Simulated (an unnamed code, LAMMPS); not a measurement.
# A frame of liquid (Cs,Rb)Br from 1020 K, run at 900 K (90 atoms): a short ab initio trajectory, part 2 of 3

Wanted: a short trajectory of a frame of liquid (Cs,Rb)Br from 1020 K, run at 900 K (90 atoms) with its pair distributions.

unnamed code; Kohn-Sham DFT, PBE, PAW (set soft_2), plane waves.

The cell: 19 Cs, 26 Rb and 45 Br. The network of bonds at the start is that of the classical potential that made the cell. The cell was made at 1020 K but the dynamics is set to 900 K: the trajectory isn't one at 1020 K. The ion parameters were fitted for water, not for melts. The Brillouin zone is sampled at Γ only, in a cell whose shortest periodic width is 17 Å.

So far. Step 3 (Dynamics at 900 K): Mean square displacement from the first frame to the last: Cs 0.085 Å², Rb 0.14 Å², Br 0.19 Å².

## Step 3: Dynamics at 900 K (continued)

Table of mean square displacement by time lag:

```
time lag (fs)  Br (Å²)  Cs (Å²)  Rb (Å²)
          2.0   1.3e-4   5.7e-5   9.3e-5
          4.0   5.1e-4   2.3e-4   3.7e-4
          6.0  0.00114   5.2e-4   8.4e-4
          8.0  0.00202   9.2e-4  0.00149
         10.0  0.00316  0.00143  0.00232
         12.0  0.00456  0.00206  0.00335
         14.0  0.00620  0.00281  0.00456
         16.0  0.00810  0.00366  0.00595
         18.0   0.0102  0.00463  0.00753
         20.0   0.0126  0.00572  0.00929
         22.0   0.0153  0.00691   0.0112
         24.0   0.0182  0.00821   0.0134
         26.0   0.0213  0.00963   0.0157
         28.0   0.0247   0.0112   0.0182
         30.0   0.0284   0.0128   0.0209
         32.0   0.0322   0.0145   0.0237
         34.0   0.0363   0.0164   0.0267
         36.0   0.0407   0.0183   0.0299
         38.0   0.0453   0.0204   0.0333
         40.0   0.0501   0.0225   0.0369
```

Over the second half of 80 fs the temperature averages 904 K, falling from about 920 to 876 K (means over the first and last quarter of that half). The conserved energy stays within 0.0042 meV/atom, peak to peak. From first frame to last Br has the largest mean square displacement, 0.19 Å² at the end; the farthest move is 0.84 Å. The run spans 0.08 ps, too short for its means to be equilibrium values.

## Step 4: Distances and neighbours late in the run

The g(r) is a mean over the second half; what follows it is taken at the last frame.

Density 3.00 g/cm³, 51.38 Å³ an atom.

Mean of 22 frames. g(r), total and by pair (bins of 0.2 Å):

```
r (Å)  total  Br-Br  Br-Rb  Br-Cs  Rb-Rb  Rb-Cs  Cs-Cs
 2.90   0.04   0.00   0.15   0.01   0.00   0.00   0.00
 3.10   1.03   0.00   2.82   1.02   0.00   0.00   0.00
 3.30   2.02   0.00   3.93   4.20   0.00   0.00   0.00
 3.50   2.24   0.15   4.31   4.53   0.00   0.00   0.00
 3.70   1.52   0.03   2.83   3.19   0.12   0.05   0.00
 3.90   1.04   0.72   1.14   1.43   0.77   1.32   0.00
 4.10   0.72   0.66   0.86   1.01   0.21   0.64   0.00
 4.30   0.64   0.57   0.30   0.56   0.95   1.38   0.98
 4.50   1.19   1.68   0.75   0.37   1.63   1.98   2.31
 4.70   1.15   2.01   0.44   0.58   1.40   2.19   0.28
 4.90   1.14   1.74   0.58   0.43   1.44   2.00   1.82
 5.10   1.03   1.77   0.34   0.24   1.40   1.64   2.59
 5.30   1.04   1.98   0.45   0.34   1.52   1.23   1.67
 5.50   0.87   1.30   0.52   0.42   1.20   1.38   0.82
 5.70   0.97   1.03   0.56   0.86   1.54   1.37   1.52
 5.90   0.80   1.01   0.52   0.53   1.17   1.13   1.09
 6.10   0.84   0.98   0.77   0.81   1.05   0.78   0.35
 6.30   0.90   1.16   0.64   0.53   1.50   1.27   0.63
 6.50   1.02   1.04   0.92   0.95   1.27   1.05   1.34
 6.70   0.96   0.82   1.06   0.96   0.40   1.26   1.33
 6.90   1.11   0.94   1.40   1.50   0.61   0.71   0.49
 7.10   1.09   0.91   1.14   1.37   0.85   1.06   1.00
 7.30   0.90   0.67   1.08   1.32   0.62   0.60   0.40
 7.50   1.08   0.72   1.17   1.84   0.92   0.64   0.29
 7.70   1.10   0.80   1.58   1.50   0.49   0.58   0.43
 7.90   1.04   0.63   1.35   1.28   0.91   0.82   0.99
```

Bonds by pair of elements; cutoffs follow the first minimum of g(r), held within bounds set by covalent radii, and pairs that aren't listed don't count as bonded:

```
pair A-B  cutoff (Å)  bonds  mean length (Å)  spread (Å)  shortest (Å)  B about A  A about B
   Br-Rb        4.33    127             3.53       0.311          2.98       2.82       4.88
   Br-Cs        4.26     89             3.58       0.256          3.03       1.98       4.68
```

The cutoff for Br-Cs falls short of the minimum of g(r), so counts run low and odd coordinations can be artefacts.

How many atoms have how many bonded neighbours:

```
element  mean  3   4   5  6
     Br   4.8  1  12  27  5
     Cs  4.68  0   7  11  1
     Rb  4.88  0   8  13  5
```

Bond angles (no mean is given where the spread exceeds 20°):

```
   angle  count  mean (°)  spread (°)
Br-Rb-Br    253         -           -
Cs-Br-Rb    221         -           -
Br-Cs-Br    167         -           -
Rb-Br-Rb    138         -           -
Cs-Br-Cs     61         -           -
```

Bond length by coordination (bonds to H left out):

```
element  coordination  atoms  mean bond length (Å)
     Br             3      1                  3.43
     Br             4     12                  3.45
     Br             5     27                  3.56
     Br             6      5                  3.69
     Cs             4      7                  3.61
     Cs             5     11                  3.56
     Cs             6      1                  3.63
     Rb             4      8                  3.48
     Rb             5     13                  3.48
     Rb             6      5                  3.70
```

For some of the pairs, g(r) has its first main peak near 3.4 Å (Br-Rb) and 3.4 Å (Br-Cs).

## Step 5: Single point at the last frame

The last frame is solved once more, with the analyses that the dynamics left out.

Contents of input.yaml:

```yaml
crystal:
  lattice:
    - [16.6601, 0.0, 0.0]
    - [0.0, 16.6601, 0.0]
    - [0.0, 0.0, 16.6601]
  atoms:
    - { symbol: Cs, position: [0.67965, 0.16282, 0.21226] }
    - { symbol: Cs, position: [0.71923, 0.16594, 0.55388] }
    - { symbol: Cs, position: [0.91342, 0.82841, 0.5788] }
    - { symbol: Cs, position: [0.69275, 0.95721, 0.73077] }
    - { symbol: Cs, position: [0.77592, 0.90698, 0.22692] }
    - { symbol: Cs, position: [0.28121, 0.7841, 0.39214] }
    - { symbol: Cs, position: [0.94519, 0.15595, 0.72006] }
    - { symbol: Cs, position: [0.1984, 0.88583, 0.07099] }
    - { symbol: Cs, position: [0.15974, 0.51079, 0.31204] }
    - { symbol: Cs, position: [0.7321, 0.71033, 0.79996] }
    - { symbol: Cs, position: [0.10194, 0.36324, 0.52211] }
    - { symbol: Cs, position: [0.57542, 0.61863, 0.54998] }
    - { symbol: Cs, position: [0.89892, 0.50737, 0.72975] }
    - { symbol: Cs, position: [0.29694, 0.56073, 0.1019] }
    - { symbol: Cs, position: [0.79866, 0.38157, 0.37638] }
    - { symbol: Cs, position: [0.23639, 0.0653, 0.55906] }
    - { symbol: Cs, position: [0.53757, 0.4178, 0.21441] }
    - { symbol: Cs, position: [0.00496, 0.10447, 0.11721] }
    - { symbol: Cs, position: [0.53077, 0.09155, 0.94579] }
    - { symbol: Rb, position: [0.20633, 0.69733, 0.62382] }
    - { symbol: Rb, position: [0.31249, 0.35681, 0.66784] }
    - { symbol: Rb, position: [0.39458, 0.90591, 0.8869] }
    - { symbol: Rb, position: [0.96427, 0.17952, 0.39556] }
    - { symbol: Rb, position: [0.98741, 0.70183, 0.09456] }
    - { symbol: Rb, position: [0.24629, 0.14907, 0.88719] }
    - { symbol: Rb, position: [0.10394, 0.36331, 0.90456] }
    - { symbol: Rb, position: [0.06258, 0.92152, 0.79638] }
    - { symbol: Rb, position: [0.42814, 0.0021, 0.19069] }
    - { symbol: Rb, position: [0.54658, 0.74035, 0.00544] }
    - { symbol: Rb, position: [0.96171, 0.37045, 0.13678] }
    - { symbol: Rb, position: [0.41091, 0.88537, 0.65049] }
    - { symbol: Rb, position: [0.00909, 0.9088, 0.37079] }
    - { symbol: Rb, position: [0.85175, 0.91329, 0.99173] }
    - { symbol: Rb, position: [0.15758, 0.61579, 0.89785] }
    - { symbol: Rb, position: [0.4663, 0.36334, 0.979] }
    - { symbol: Rb, position: [0.75309, 0.49154, 0.99594] }
    - { symbol: Rb, position: [0.3899, 0.57331, 0.70635] }
    - { symbol: Rb, position: [0.46273, 0.14766, 0.43014] }
    - { symbol: Rb, position: [0.80532, 0.20296, 0.95608] }
    - { symbol: Rb, position: [0.4299, 0.69694, 0.23475] }
    - { symbol: Rb, position: [0.67654, 0.36203, 0.67872] }
    - { symbol: Rb, position: [0.24085, 0.24369, 0.24667] }
    - { symbol: Rb, position: [0.65641, 0.87331, 0.47125] }
    - { symbol: Rb, position: [0.41077, 0.39466, 0.40168] }
    - { symbol: Rb, position: [0.734, 0.62939, 0.33381] }
    - { symbol: Br, position: [0.40936, 0.71712, 0.5449] }
    - { symbol: Br, position: [0.49085, 0.44612, 0.62412] }
    - { symbol: Br, position: [0.79679, 0.68037, 0.00952] }
    - { symbol: Br, position: [0.09664, 0.54809, 0.70827] }
    - { symbol: Br, position: [0.81285, 0.48387, 0.19661] }
    - { symbol: Br, position: [0.56484, 0.53916, 0.37657] }
    - { symbol: Br, position: [0.73542, 0.04533, 0.38671] }
    - { symbol: Br, position: [0.91513, 0.35983, 0.8932] }
    - { symbol: Br, position: [0.65393, 0.32306, 0.05832] }
    - { symbol: Br, position: [0.72663, 0.05119, 0.0468] }
    - { symbol: Br, position: [0.12033, 0.26449, 0.06501] }
    - { symbol: Br, position: [0.27493, 0.25008, 0.46576] }
    - { symbol: Br, position: [0.40029, 0.8211, 0.08766] }
    - { symbol: Br, position: [0.05307, 0.35969, 0.34703] }
    - { symbol: Br, position: [0.49818, 0.57839, 0.09248] }
    - { symbol: Br, position: [0.25806, 0.97199, 0.77546] }
    - { symbol: Br, position: [0.09572, 0.05175, 0.28849] }
    - { symbol: Br, position: [0.3459, 0.39828, 0.21951] }
    - { symbol: Br, position: [0.13723, 0.23677, 0.74911] }
    - { symbol: Br, position: [0.00579, 0.02467, 0.55595] }
    - { symbol: Br, position: [0.46965, 0.20078, 0.21015] }
    - { symbol: Br, position: [0.68208, 0.50837, 0.79184] }
    - { symbol: Br, position: [0.35206, 0.98989, 0.39632] }
    - { symbol: Br, position: [0.22227, 0.68227, 0.22838] }
    - { symbol: Br, position: [0.71454, 0.16003, 0.75882] }
    - { symbol: Br, position: [0.6664, 0.77803, 0.62259] }
    - { symbol: Br, position: [0.08873, 0.53742, 0.07438] }
    - { symbol: Br, position: [0.294, 0.47645, 0.8708] }
    - { symbol: Br, position: [0.03479, 0.85557, 0.96469] }
    - { symbol: Br, position: [0.898, 0.21552, 0.22501] }
    - { symbol: Br, position: [0.61574, 0.26213, 0.40281] }
    - { symbol: Br, position: [0.31076, 0.75264, 0.79029] }
    - { symbol: Br, position: [0.23897, 0.51956, 0.53146] }
    - { symbol: Br, position: [0.88124, 0.84434, 0.78561] }
    - { symbol: Br, position: [0.59995, 0.86211, 0.88466] }
    - { symbol: Br, position: [0.88889, 0.34058, 0.61279] }
    - { symbol: Br, position: [0.35067, 0.04677, 0.02786] }
    - { symbol: Br, position: [0.97993, 0.87658, 0.17182] }
    - { symbol: Br, position: [0.55757, 0.02731, 0.57837] }
    - { symbol: Br, position: [0.57759, 0.79737, 0.28284] }
    - { symbol: Br, position: [0.76597, 0.52503, 0.51698] }
    - { symbol: Br, position: [0.98436, 0.11863, 0.92706] }
    - { symbol: Br, position: [0.11385, 0.8186, 0.52533] }
    - { symbol: Br, position: [0.42635, 0.24487, 0.82632] }
    - { symbol: Br, position: [0.85306, 0.79627, 0.39104] }
kpoints:
  mp_grid: { grid: [1, 1, 1] }
hamiltonian:
  xc: pbe
scf:
  occupations: { method: fermi_dirac, width: 0.025 }
output:
  forces: true
  stress: true
  populations: intrinsic
  dos:
    method: { smearing: { sigma: 0.08 } }
    de: 0.1
    projected: { site_lists: { Br: [Br], Cs: [Cs], Rb: [Rb] } }
  eigenvalues: true
  write_density: true
  write_potential: true
  volumetric_format: npy
```

Launch:

```sh
> dft run input.yaml --threads 4 --pin off --max-ram 8192MiB --backend cpu --events-out ev --progress --plain --runs-dir out
```

Numbers of over 12 decimals in the logs are rounded to 6 here.

Log:

```text
[...]
Crystal: 90 atoms, lattice volume = 4624.160 Å³
Basis set: ecut = 420 eV, 90447 PW (Γ), exchange–correlation on 240×240×240 points (8 copies of the dense FFT grid, shifted against one another)
Bands: 450, of which v1, the nominal top of the filled ones, is band 360 counted from 1 (359 counted from 0)
Symmetry: 1 space group operations
[...]
k-points: 1
[...]
SCF iter   1: F=—  HF=-318083.427930 eV  |F-HF|=—  |Δ(HF+E_count)|=         —  Δρ=6.47e-4  dr2=7.71e-2  ethr=1.77e-3  ⟨swp⟩=9.0  Hψ=1888  notcnv=0  defer=77
[...]
SCF iter   7: F=-318083.425419 eV  HF=-318083.425419 eV  |F-HF|=3.18e-8  |Δ(HF+E_count)|=   3.68e-7  Δρ=9.01e-7  dr2=7.64e-8  ethr=1.39e-11  ⟨swp⟩=24.0  Hψ=4930  notcnv=0
SCF 1 converged in 7 iterations: F = -318083.425419 eV  dr2 = 7.64e-8
[...]
WARN: The input density's exchange-correlation potential varies sharply where the density is thin. Do not read a vacuum level from v_tot or v_xc, or from such a field of the output density. On a cell that repeats whose density bears no net charge and no dipole along the vacuum's axis use v_es (v_loc + v_h of the components); [...]
SCF converged after 7 iterations
Free energy (F): -318083.425419 eV
[...]
Internal energy: -318083.425419 eV  (E = F + TS)
E sigma→0 (E₀):  -318083.425419 eV
Fermi energy:    2.622211 eV
[...]
--- Forces (eV/Å), atoms counted from 1 ---
  atom   1  Cs     0.02628603     0.30744112     0.25428569
  atom   2  Cs     0.02175520    -0.06742991    -0.19829184
  atom   3  Cs    -0.02442935    -0.07455183     0.19362660
  atom   4  Cs     0.12800891     0.06504067    -0.06128835
  atom   5  Cs    -0.14018829    -0.05910927     0.13614315
  atom   6  Cs    -0.04692581     0.34867003     0.33167241
  atom   7  Cs    -0.02309800     0.26541881     0.09576650
  atom   8  Cs     0.01907269     0.13438391     0.37304418
  atom   9  Cs     0.28494999     0.36853777     0.02121866
  atom  10  Cs    -0.05550108    -0.27520685     0.31895003
  atom  11  Cs     0.06916767     0.08361918     1.49955639
  atom  12  Cs     0.50893000    -0.42983347     0.28997835
  atom  13  Cs    -0.17918886    -0.09241858    -0.04327321
  atom  14  Cs    -0.01095245    -0.48454868    -0.76492835
[...]
atom  89  Br    -0.07085209    -0.19691994     0.09467747
  atom  90  Br    -0.45666285    -0.21250441    -0.19113628
  max |Σ_I F_I| component: 1.87e-5 eV/Å
--- Stress (GPa, compression-positive) ---
        0.457791       0.041670       0.056881
        0.041670       0.861441      -0.039657
        0.056881      -0.039657       0.689630
  P = ⅓ Tr σ = 0.6696 GPa (6.696 kbar)
--- Band table (eV) ---
[...]
--- intrinsic populations: 90 sites ---
  site symbol       q [e]
     0     Cs      8.2289
     1     Cs      8.2006
     2     Cs      8.1871
[...]
89     Br      7.7841
  spilling = 0.000000 (of n_electrons = 720.000000)
```

Elapsed: 26 s, on 4 threads of AMD EPYC 9R45, shared host; peak memory 5.7 GiB.

The program notes that the exchange-correlation potential is rough where the density is thin.

The run gave:

| Item | Value |
| --- | --- |
| free energy | -318083.4254 eV |
| free energy per atom | -3534.2603 eV/atom |
| SCF cycles | 7 |
| pressure | 0.6696 GPa |
| r.m.s. force component | 0.3098 eV/Å |
| longest force | 1.503 eV/Å |
| Fermi energy | 2.622 eV |
| gap (highest filled to lowest empty level) | 2.888 eV |

Length of the force by element:

```
element  coordination  atoms  mean length of the force (eV/Å)  spread  least  most
     Br           all     45                            0.490   0.235  0.205  1.35
     Cs           all     19                            0.491   0.339  0.111  1.50
     Rb           all     26                            0.419   0.225  0.107  1.03
```

Intrinsic-atomic-orbital charges by element:

```
element  coordination  atoms  mean charge (e)  spread   least    most
     Br           all     45           -0.780   0.008  -0.800  -0.767
     Cs           all     19            0.798  0.0163   0.771   0.825
     Rb           all     26            0.767  0.0128   0.748   0.798
```

Density of states as counts of states in windows of 1 eV (from the Fermi level), total and the larger projections:

```
from (eV)  to (eV)  total   Br p  Cs p  Rb s   Rb p
      -14      -13   15.2    0.0   0.1   0.4    0.2
      -13      -12    3.9    0.0   0.0   0.0    3.8
      -12      -11  125.0    0.9   0.1   0.1  122.7
      -11      -10   27.1    0.2   0.0   0.0   26.5
      -10       -9   40.7    0.6  39.7   0.1    0.1
       -9       -8   69.4    1.4  67.2   0.1    0.1
       -8       -7    3.9    0.2   3.7   0.0    0.0
       -7       -4    0.0    0.0   0.0   0.0    0.0
       -4       -3   42.8   39.7   0.4   1.2    0.2
       -3       -2  200.0  190.8   1.7   2.5    0.9
       -2       -1   27.3   26.4   0.2   0.1    0.1
       -1        1    0.0    0.0   0.0   0.0    0.0
        1        2    2.0    0.0   0.0   0.9    0.0
        2        3   23.8    1.4   0.1   9.1    0.1
        3        4   85.4    2.3   0.2  16.0    0.1
```

The curve was stored every 0.10 eV, coarse against its broadening of 0.08 eV, so these counts are rough.

Between -26 and -14 eV lie 113 more states.

The stored curve holds about 668 of the 720 electrons; the rest, give or take the few that broadening carries across the Fermi level, lie in deeper levels below its range.

[end of part 2 of 3]

[Logs are printed without paths, hosts, clocks, repeated set-up lines and the standing remarks that a program may print on its own settings, such as how far it seeks lower states.]

[Hosts, paths, dates, database ids (printed as entryN), source tags and the programs' standing remarks are cut or masked in the printed files.]
